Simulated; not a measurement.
# From LDA to G0W0: SnS2/SnS2 (1T bilayer), part 2 of 2

How far does one-shot GW move the LDA gap of SnS2/SnS2 (1T bilayer)?

LDA, then G0W0 on it, plane waves, PAW. Known limits of the many-body steps: finite bands, screening cutoff and k mesh; no spin-orbit coupling in G0W0.

So far. Step 2 (Bands along the symmetry lines): Over mesh and path the gap is 1.180 eV, from k = (0.150, 0.000, 0.000) to k = (0.500, 0.000, 0.000). The least direct gap found is 1.420 eV, at k = (0.500, 0.000, 0.000). On the 6×6×1 mesh alone the same run gives 1.182 eV, so that mesh misses an edge of LDA: 1.182 − 1.180 = +0.002 eV. The program's warnings for this run: xc potential rough in thin density.

## (4) Spin-orbit coupling in LDA

This run has two-component orbitals with spin-orbit coupling.

This step: DFT, LDA with spin-orbit coupling, plane waves, PAW; PAW set soft_1.

Input file input.yaml:

```yaml
crystal:
  lattice:
    - [3.6253644317, 0.0, 0.0]
    - [-1.8126822159, 3.1396576958, 0.0]
    - [0.0, 0.0, 40.7]
  atoms:
    - { symbol: Sn, position: [0.0, 0.0, 0.4284781192] }
    - { symbol: S, position: [0.3333333333, 0.6666666667, 0.4644978427] }
    - { symbol: S, position: [0.6666666667, 0.3333333333, 0.3925396958] }
    - { symbol: Sn, position: [0.3333333333, 0.6666666667, 0.5715218808] }
    - { symbol: S, position: [0.6666666667, 0.3333333333, 0.6074603042] }
    - { symbol: S, position: [0.0, 0.0, 0.5355021573] }
  periodic: [true, true, false]
kpoints:
  mp_grid: { grid: [6, 6, 1] }
  band_path:
    path:
      - [0.0, 0.0, 0.0]
      - [0.5, 0.0, 0.0]
      - [0.3333333333, 0.3333333333, 0.0]
      - [0.15, 0.0, 0.0]
    npoints: 1
hamiltonian:
  xc: lda
  pseudopotentials: { kind: paw_fr, paw: { folder: soft_1 }, xc_functional: pbe }
scf:
  occupations: { method: fermi_dirac, width: 0.02 }
  n_extra_bands: 12
magnetization:
  noncollinear: true
  spin_orbit: true
output:
  eigenvalues: true
```

On the command line:

```sh
dft run input.yaml --threads 4 --pin off --max-ram 17510MiB --backend cpu --events-out ev --progress --plain --runs-dir out
```

Numbers of over 12 decimals in the logs are rounded to 6 here.

The program printed:

```text
[...]
non-collinear run that drives no moment, with spin-orbit: no starting moment large enough to seed its density (crystal.atoms[].spin), no starting occupations that ask for one, no magnetisation constraint and no magnetic field, so the semilocal B_xc is pinned to zero
Crystal: 6 atoms, lattice volume = 463.264 Å³
Basis set: ecut = 420 eV, 8933 PW (Γ)
Bands: 64, of which v1, the nominal top of the filled ones, is band 52 counted from 1 (51 counted from 0)
Symmetry: 12 space group operations + 12 with time reversal
[...]
k-points: 7 of 36
Projection manifold: j_resolved (fully-relativistic pseudo-atomic orbitals)
[...]
SCF iter   1: F=—  HF=-15244.683085 eV  |F-HF|=—  |Δ(HF+E_count)|=         —  Δρ=2.07e-2  dr2=3.00e0  dr2_m=0.00e0 (ungated)  ethr=3.10e-3  |M|=0.00e0 ∫|m|=0.00e0 μB  |m|>n=0.0e0 m-floor=0.0e0 τ_xc=0.0e0  β_m=0.30  ⟨swp⟩=14.4  Hψ=1740  notcnv=0
[...]
spin=Noncollinear: Resta preconditioning applied to the charge; magnetization (m_x, m_y, m_z) channels mix plain (no charge-response kernel on spin).
SCF iter   2: F=—  HF=-15243.877770 eV  |F-HF|=—  |Δ(HF+E_count)|=   8.05e-1  Δρ=1.17e-2  dr2=6.89e-1  dr2_m=0.00e0 (ungated)  ethr=3.10e-3  |M|=0.00e0 ∫|m|=0.00e0 μB  |m|>n=0.0e0 m-floor=0.0e0 τ_xc=0.0e0  β_m=0.42  ⟨swp⟩=3.1  Hψ=408  notcnv=0  defer=52
[...]
SCF iter  12: F=-15243.680992 eV  HF=-15243.680992 eV  |F-HF|=5.21e-8  |Δ(HF+E_count)|=   9.90e-8  Δρ=1.71e-6  dr2=5.51e-8  dr2_m=0.00e0 (ungated)  ethr=1.92e-10  |M|=0.00e0 ∫|m|=0.00e0 μB  |m|>n=0.0e0 m-floor=0.0e0 τ_xc=0.0e0  ⟨swp⟩=18.1  Hψ=1428  notcnv=0
SCF 1 converged in 12 iterations: F = -15243.680992 eV  dr2 = 5.51e-8
[...]
SCF converged after 12 iterations
Magnetization: |M| = 0.0000 μB,  M = (+0.0000, +0.0000, +0.0000) μB
Absolute magnetization: 0.0000 μB (∫|m|)
  site 0: m = (+0.0000, +0.0000, +0.0000) μB, |m| = 0.0000 μB  (R = 1.05 Å)
  site 1: m = (+0.0000, +0.0000, +0.0000) μB, |m| = 0.0000 μB  (R = 1.05 Å)
  site 2: m = (+0.0000, +0.0000, +0.0000) μB, |m| = 0.0000 μB  (R = 1.05 Å)
  site 3: m = (+0.0000, +0.0000, +0.0000) μB, |m| = 0.0000 μB  (R = 1.05 Å)
  site 4: m = (+0.0000, +0.0000, +0.0000) μB, |m| = 0.0000 μB  (R = 1.05 Å)
  site 5: m = (+0.0000, +0.0000, +0.0000) μB, |m| = 0.0000 μB  (R = 1.05 Å)
Free energy (F): -15243.680992 eV
[...]
Internal energy: -15243.680992 eV  (E = F + TS)
E sigma→0 (E₀):  -15243.680992 eV
Fermi energy:    -6.247414 eV
[...]
--- Band table (eV; the first three rows and the last of 7) ---
  k-point 0: bands = [... 48 lower, -6.9814, -6.9814, -6.9342, -6.9342, -4.6770, -4.6770, -3.9891, -3.9891, ... 8 higher]
  k-point 1: bands = [... 48 lower, -6.9743, -6.9743, -6.8485, -6.8485, -3.9603, -3.9603, -3.8817, -3.8817, ... 8 higher]
  k-point 2: bands = [... 48 lower, -7.1170, -7.1170, -6.9878, -6.9878, -5.0554, -5.0554, -4.7507, -4.7507, ... 8 higher]
  k-point 6: bands = [... 48 lower, -7.6594, -7.6594, -7.4721, -7.4721, -4.2010, -4.2010, -4.1979, -4.1979, ... 8 higher]
```

Wall time 32 s (4 threads of Arm Neoverse V1, shared host); peak memory 1.8 GiB; 2.1 min of CPU time.

This step gave:

* gap: 1.183 eV
* valence top at: k = (0.150, 0.000, 0.000)
* conduction bottom at: M
* least direct gap: 1.413 eV
* cell height: 40.7 Å
* thickness between outer atoms: 8.747 Å
* ionisation potential (top face): 6.846 eV
* electron affinity (top face): 5.664 eV

Over mesh and listed points the gap is 1.183 eV, from k = (0.150, 0.000, 0.000) to k = (0.500, 0.000, 0.000). The least direct gap found is 1.413 eV, at k = (0.500, 0.000, 0.000). On the 6×6×1 mesh alone the same run gives 1.185 eV, so that mesh misses an edge of LDA+SOC: 1.185 − 1.183 = +0.002 eV. LDA+SOC against LDA: 1.183 − 1.180 = +0.003 eV, with the same mesh, set of files (read in its fully relativistic form for the spin-orbit run) and cutoff, and both edges at the same k points. The spin-orbit run sees mesh and listed points alone, so its gap is an upper bound: the coupling can move an edge off these points, and the change over the zone, its sign included where it is small, is not known.

## (5) The runs together

Each gap is the least one over the points named; times are wall times on shared hosts, not benchmarks. A G0W0 time includes the run's own self-consistent start. Runs with listed points see these and the mesh alone, so an edge that moves elsewhere is missed. Rows marked * are further runs, not shown as steps, whose inputs differ from the G0W0 step on the same start in the columns given; solver thresholds can differ too. Symmetry makes (0.500, 0.000, 0.000) and (0.000, -0.500, 0.000) one point.

| level | mesh | files, cutoff | bands summed, screening | points | gap (eV) | valence top | conduction bottom | least direct gap (eV) | time |
| --- | --- | --- | --- | --- | --- | --- | --- | --- | --- |
| LDA | 6×6×1 | soft_1 PAW, 420 eV | - | mesh and path | 1.180 | (0.150, 0.000, 0.000) | (0.500, 0.000, 0.000) | 1.420 | 7.2 s |
| LDA+SOC | 6×6×1 | soft_1 PAW, 420 eV | - | mesh and listed points | 1.183 | (0.150, 0.000, 0.000) | (0.500, 0.000, 0.000) | 1.413 | 32 s |
| G0W0@LDA* | 6×6×1 | soft_1 PAW, 420 eV | 302, 41 eV | 6 of 7 irreducible mesh points | 2.300 | (0.000, 0.167, 0.000) | (0.000, -0.500, 0.000) | 2.585 | 1.8 min |
| G0W0@LDA | 6×6×1 | soft_1 PAW, 420 eV | 709, 75 eV | 6 of 7 irreducible mesh points | 2.327 | (0.000, 0.167, 0.000) | (0.000, -0.500, 0.000) | 2.596 | 10 min |

## (6) Results

* LDA gap over mesh and path: 1.180 eV, from k = (0.150, 0.000, 0.000) to k = (0.500, 0.000, 0.000)
* G0W0@LDA gap over 6 of 7 irreducible mesh points: 2.327 eV, from k = (0.000, 0.167, 0.000) to k = (0.000, -0.500, 0.000)
* LDA+SOC gap over mesh and listed points: 1.183 eV
* GW settings: 6×6×1 mesh, 683 empty bands, screening to 75 eV, PAW set soft_1 files
* known limits: finite bands, screening cutoff and k mesh; no spin-orbit coupling in G0W0

Over 6 of 7 irreducible mesh points the G0W0 gap is 2.327 eV, from k = (0.000, 0.167, 0.000) to k = (0.000, -0.500, 0.000). The LDA gap of this run on the mesh is 1.182 eV. The two states that bound the G0W0 gap lie that far apart at the start, so the correction of the gap is 2.327 − 1.182 = +1.145 eV. The valence state moves by −7.186 − (−6.852) = −0.334 eV and the conduction state by −4.859 − (−5.670) = +0.811 eV, on the run's own scale; with 302 bands the edge states move by −0.032 and +1.086 eV, so the split between the edges depends on the bands and cutoff. Over mesh and path, LDA puts the valence top at k = (0.150, 0.000, 0.000), where no G0W0 correction was computed. The G0W0 gap over the whole zone is therefore not known from this run; at its settings it can only be equal to or under the 2.327 eV found, and no correction is carried over from another point. For the start itself the gap is 1.180 eV over mesh and path and 1.182 eV on the mesh of the G0W0 run. From 302 bands and 41 eV to 709 bands and 75 eV the gap moves by 2.327 − 2.300 = +0.027 eV; bands and screening cutoff rise together, so their parts are not told apart. Two runs can't test a law of convergence, so the limit is not known. LDA+SOC against LDA: 1.183 − 1.180 = +0.003 eV, with the same mesh, set of files (read in its fully relativistic form for the spin-orbit run) and cutoff, and both edges at the same k points. The spin-orbit run sees mesh and listed points alone, so its gap is an upper bound: the coupling can move an edge off these points, and the change over the zone, its sign included where it is small, is not known. What spin-orbit coupling does to the G0W0 levels was not computed, so no sum with the G0W0 gap is formed. The G0W0 runs are scalar-relativistic. No pair of G0W0 runs that differ in the mesh alone is shown (6×6×1 is a supercell whose nearest images lie 22 Å apart), so the error from the mesh is not known here. G0W0 is shown with one set of atomic data (soft_1 PAW), so the error from the files is not known here.

[Paths, hosts, dates, memory and timing lines, banners, echoed tables and standing remarks are left out of the program output.]

[Logs are printed without paths, hosts, clocks, repeated set-up lines and the standing remarks that a program may print on its own settings, such as how far it seeks lower states.]

[Runs of the session that timed out or met a known fault of the program may be left out.]

[Cells called generated may have been cut or substituted from an entry of the Crystallography Open Database or the Materials Project.]

[Hosts, paths, dates, database ids (printed as entryN), source tags and the programs' standing remarks are cut or masked in the printed files.]
